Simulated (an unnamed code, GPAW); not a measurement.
# Geometry or basis: what sets the conductance of pentane-1,5-dithiol between two Pt chains, part 4 of 4

How well does pentane-1,5-dithiol between two Pt chains conduct once its atoms have relaxed, and how much do cheaper levels lose?

GPAW 26.7.0 and the unnamed code; unnamed-code plane waves; relaxation of the junction with the lead ends held (the session's first sound run).

So far, transmission at the Fermi level (one spin): step 4 (double-zeta polarised basis, PBE, GPAW) 0.00524; step 5 (basis szp(dzp), PBE, GPAW) 0.00275; step 6 (basis sz(dzp), PBE, GPAW) 0.00212; step 7 (revPBE) 0.00520; step 8 (the structure as built: geometry = "as built", PBE, GPAW) 0.0146.

## Step 11: Smearing 0.05: width = 0.05

Smearing helps the SCF of a metal converge, but it blurs occupations at band edges near the Fermi level.

This step: GPAW LCAO, PAW setups; Landauer transmission from Green's functions with principal layers (ASE), zero bias (GPAW 26.7.0).

run.py

```python
import json
import numpy as np
from ase import Atoms
from ase.transport.calculators import TransportCalculator
from gpaw import GPAW, FermiDirac
from gpaw.lcao.tools import get_lcao_hamiltonian
from scipy.linalg import eigh

# The junction with lead layers at both ends, along the third cell vector
device = Atoms(
    ['Pt', 'Pt', 'Pt', 'Pt', 'Pt', 'Pt', 'Pt', 'Pt', 'S', 'H', 'H', 'C', 'C', 'H', 'H', 'H', 'C', 'H', 'H', 'H', 'C', 'C', 'H', 'H', 'S', 'Pt', 'Pt', 'Pt', 'Pt', 'Pt', 'Pt', 'Pt', 'Pt'],
    positions=[
        [5.98873, 6.21581, 1.20000],
        [5.98873, 6.21581, 3.60000],
        [5.98873, 6.21581, 6.00000],
        [5.98873, 6.21581, 8.40000],
        [5.98873, 6.21581, 10.80000],
        [5.98873, 6.21581, 13.20000],
        [7.50200, 5.03428, 14.59776],
        [6.86951, 3.76257, 16.51141],
        [7.96594, 3.11164, 18.22776],
        [6.79313, 4.86589, 19.45762],
        [8.54213, 4.83604, 19.80570],
        [7.64559, 4.21307, 19.67374],
        [7.39210, 3.33591, 20.90341],
        [6.47903, 2.74348, 20.73734],
        [8.21498, 2.61134, 21.01632],
        [6.46568, 4.91275, 22.07091],
        [7.24995, 4.14849, 22.19793],
        [8.18660, 4.69330, 22.39993],
        [7.67352, 2.47351, 23.51078],
        [5.95853, 2.71992, 23.18064],
        [6.90107, 3.24997, 23.39195],
        [6.75990, 4.02864, 24.70211],
        [7.71300, 4.48463, 25.00512],
        [6.00432, 4.81998, 24.62650],
        [6.26511, 2.84069, 26.02527],
        [5.55318, 3.89388, 27.74489],
        [6.64862, 4.46124, 29.78594],
        [5.98873, 6.21581, 31.24103],
        [5.98873, 6.21581, 33.64103],
        [5.98873, 6.21581, 36.04103],
        [5.98873, 6.21581, 38.44103],
        [5.98873, 6.21581, 40.84103],
        [5.98873, 6.21581, 43.24103]],
    cell=[[11.97745, 0.0, 0.0], [0.0, 12.43161, 0.0], [0.0, 0.0, 44.44103]],
    pbc=True)

# One principal layer of the lead: the first 5 atoms of the device
lead = Atoms(
    ['Pt', 'Pt', 'Pt', 'Pt', 'Pt'],
    positions=[
        [5.98873, 6.21581, 1.20000],
        [5.98873, 6.21581, 3.60000],
        [5.98873, 6.21581, 6.00000],
        [5.98873, 6.21581, 8.40000],
        [5.98873, 6.21581, 10.80000]],
    cell=[[11.97745, 0.0, 0.0], [0.0, 12.43161, 0.0], [0.0, 0.0, 12.0]],
    pbc=True)

settings = dict(mode='lcao', basis='dzp', xc='PBE', h=0.2,
                occupations=FermiDirac(0.05), maxiter=250,
                mixer=dict(beta=0.1, nmaxold=8, weight=100.0),
                convergence=dict(density=0.0001))
energies = np.arange(-2, 2 + 1e-9, 0.025)
eta = 0.0001
n1, n2 = 1, 1
# k and -k transmit alike, so half of the mesh across the current serves
mesh = [(i, j) for i in range(n1) for j in range(n2) if (i, j) <= (-i % n1, -j % n2)]
weights = np.array([1 if (i, j) == (-i % n1, -j % n2) else 2 for i, j in mesh]) / (n1 * n2)

# [... helper functions left out ...]
fermi_lead = ground_state(lead, (1, 1, 10), 'lead.txt')
fermi_device = ground_state(device, (1, 1, 2), 'device.txt')
# [... loop over the mesh left out, but for ...]
        # Shift the lead onto the potential of the device's first layer
        shift = ((H[:, 0, 0] - H0[:, 0, 0]) / S0[0, 0]).real.mean()
# [...]
kT = 8.617333e-5 * 300
bias = [0.1, 0.2, 0.5, 1.0, 1.5, 2.0]
# [... integrals and printing left out ...]
```

On the command line:

```
$ OMP_NUM_THREADS=1 OPENBLAS_NUM_THREADS=1 python run.py
```

What it wrote:

```text
basis functions: device 573, principal layer 135
Fermi level: lead -5.1573 eV, device -4.7145 eV; lead shifted by -0.0299 eV
largest coupling past the next layer 8.09e-06 eV, largest misfit of the first layer 0.209 eV
  E-E_F (eV)   T (one spin)  [channel counts left out]
    -2.000    1.5821e-02
    -1.975    1.7153e-02
    -1.950    1.8713e-02
    -1.925    2.0742e-02
    -1.900    2.3542e-02
    -1.875    2.7503e-02
    -1.850    3.3083e-02
    -1.825    4.0696e-02
    -1.800    5.0437e-02
    -1.775    6.2295e-02
    -1.750    7.9602e-02
    -1.725    1.2709e-01
    -1.700    4.2351e-01
    -1.675    1.3420e-01
    -1.650    5.7662e-03
    -1.625    1.0038e-03
[...]
1.825    1.1249e-03
     1.850    1.0501e-03
     1.875    9.8372e-04
     1.900    9.2481e-04
     1.925    8.7243e-04
     1.950    8.2584e-04
     1.975    7.8437e-04
     2.000    7.4745e-04
conductance at 300 K: 0.0074351 G0 a cell; thermopower 28.68 uV/K
current from the zero-bias T(E) at 0.1 V: 0.057662 uA
current from the zero-bias T(E) at 0.2 V: 0.1131 uA
current from the zero-bias T(E) at 0.5 V: 0.24922 uA
current from the zero-bias T(E) at 1.0 V: 0.73245 uA
current from the zero-bias T(E) at 1.5 V: 1.1044 uA
current from the zero-bias T(E) at 2.0 V: 1.5234 uA
```

This step gave:

```yaml
conductance: 0.007435 G₀
thermopower: 28.68 μV/K
largest_misfit_of_the_first_principal_layer: 0.2094 eV
shift_that_aligns_the_lead: -0.02985 eV
transmission_at_the_fermi_level_one_spin: 0.007177
```

One spin. Table of transmission, zone mean by energy, zero at the Fermi level:

```tsv
energy (eV)	transmission, zone mean
-2.000	0.0158
-1.900	0.0235
-1.800	0.0504
-1.700	0.424
-1.600	3.7e-4
-1.500	0.00336
-1.400	0.00282
-1.300	0.00852
-1.200	0.0910
-1.100	0.165
-1.000	0.0401
-0.900	0.0111
-0.800	0.00907
-0.700	0.0122
-0.600	0.0165
-0.500	0.0310
-0.400	0.0145
-0.300	0.0249
-0.200	0.00194
-0.100	0.00957
0.000	0.00718
0.100	0.00512
0.200	0.00638
0.300	0.00578
0.400	0.00529
0.500	0.00345
0.600	0.00229
0.700	0.00120
0.800	0.00208
0.900	0.00429
1.000	0.00776
1.100	0.0112
1.200	0.0117
1.300	0.00911
1.400	0.00602
1.500	0.00380
1.600	0.00246
1.700	0.00168
1.800	0.00121
1.900	9.2e-4
2.000	7.5e-4
```

Not self-consistent under bias; the bias window is split evenly. Current through one cell, from the zero-bias transmission against bias:

```tsv
bias (V)	current through one cell, from the zero-bias transmission (μA)
0.100	0.0577
0.200	0.113
0.500	0.249
1.000	0.732
1.500	1.10
2.000	1.52
```

The transmission of the three most open eigenchannels by energy, zero at the Fermi level:

```tsv
energy (eV)	channel 1	channel 2	channel 3
-2.000	0.0158	8.6e-6	3.1e-9
-1.800	0.0504	8.1e-6	3.1e-9
-1.600	3.7e-4	9.8e-7	8.7e-9
-1.400	0.00281	1.0e-5	1.0e-7
-1.200	0.0910	1.6e-5	1.3e-6
-1.000	0.0401	2.5e-5	7.6e-6
-0.800	0.00903	3.0e-5	9.1e-6
-0.600	0.0164	6.9e-5	4.7e-6
-0.400	0.0143	1.7e-4	9.6e-7
-0.200	0.00187	6.6e-5	3.9e-6
0.000	0.00712	5.9e-5	2.3e-7
0.200	0.00637	8.4e-6	1.7e-8
0.400	0.00529	5.1e-7	9.7e-12
0.600	0.00229	6.9e-8	0
0.800	0.00208	0	0
1.000	0.00776	0	0
1.200	0.0117	0	0
1.400	0.00602	0	0
1.600	0.00246	0	0
1.800	0.00121	0	0
2.000	7.5e-4	0	0
```

The conductance, 0.00744 G₀, lies 33 % above that of the dzp run.

## Step 12: Outcome

| Quantity | Value |
| --- | --- |
| conductance | 0.00559 G₀ |
| transmission at the Fermi level, mean of the spins | 0.00524 |
| thermopower | 19.3 μV/K |

What this shows: In the dzp basis the junction conducts 0.00559 G₀ at 300 K, with T = 0.00524 a spin at the Fermi level; no smaller basis tried comes within 10 % of that conductance. Relaxation moved atoms by up to 3.0 Å and took the conductance from 0.0223 to 0.00559 G₀, as a ratio a larger change than the step from dzp to the minimal basis. The junction is in the tunnelling regime at the Fermi level. The positive thermopower says that the thermally weighted transmission is larger below the Fermi level, as for hole-like transport. Measured against the first run (dzp), the nearest curve is that of dzp-revPBE (r.m.s. 0.012) and the farthest that of asbuilt (0.24). Moves of this size go well beyond a change of bond lengths: the free chain atoms or the scatterer took up a new arrangement, and the name in the title describes the start. A change of numerical settings alone (smearing 0.05) gives 0.00744 G₀, so the conductance is not converged in them and the ranking of the bases holds for these settings only. The leads kept an estimated spacing and the cell its length, so the junction may be under some tension or compression. The run had no spin polarisation, so a magnetic state, which chains and small molecules with open shells often have, wasn't tested. Spin-orbit coupling is left out, which matters for the heavy atoms here. Semilocal functionals put molecular levels too near the Fermi level, so such conductances usually come out too high, and chain electrodes have a sharper density of states than real ones. Energies count from the junction cell's Fermi level; in the run with T = 0.00524 there, the aligned lead's own level lies at -0.018 eV, where T interpolates to 0.00567; the finite cell leaves the answer open by at least that much. An evenly spaced straight chain is an idealisation: free chains tend to dimerise, zigzag or, where a band edge lies near the Fermi level, turn magnetic. The currents use the zero-bias T(E) throughout, which holds only while the bias is small against the distance to the nearest feature.

[Logs are printed without paths, hosts, clocks, repeated set-up lines and the standing remarks that a program may print on its own settings, such as how far it seeks lower states.]

[Hosts, paths, dates, database ids (printed as entryN), source tags and the programs' standing remarks are cut or masked in the printed files.]
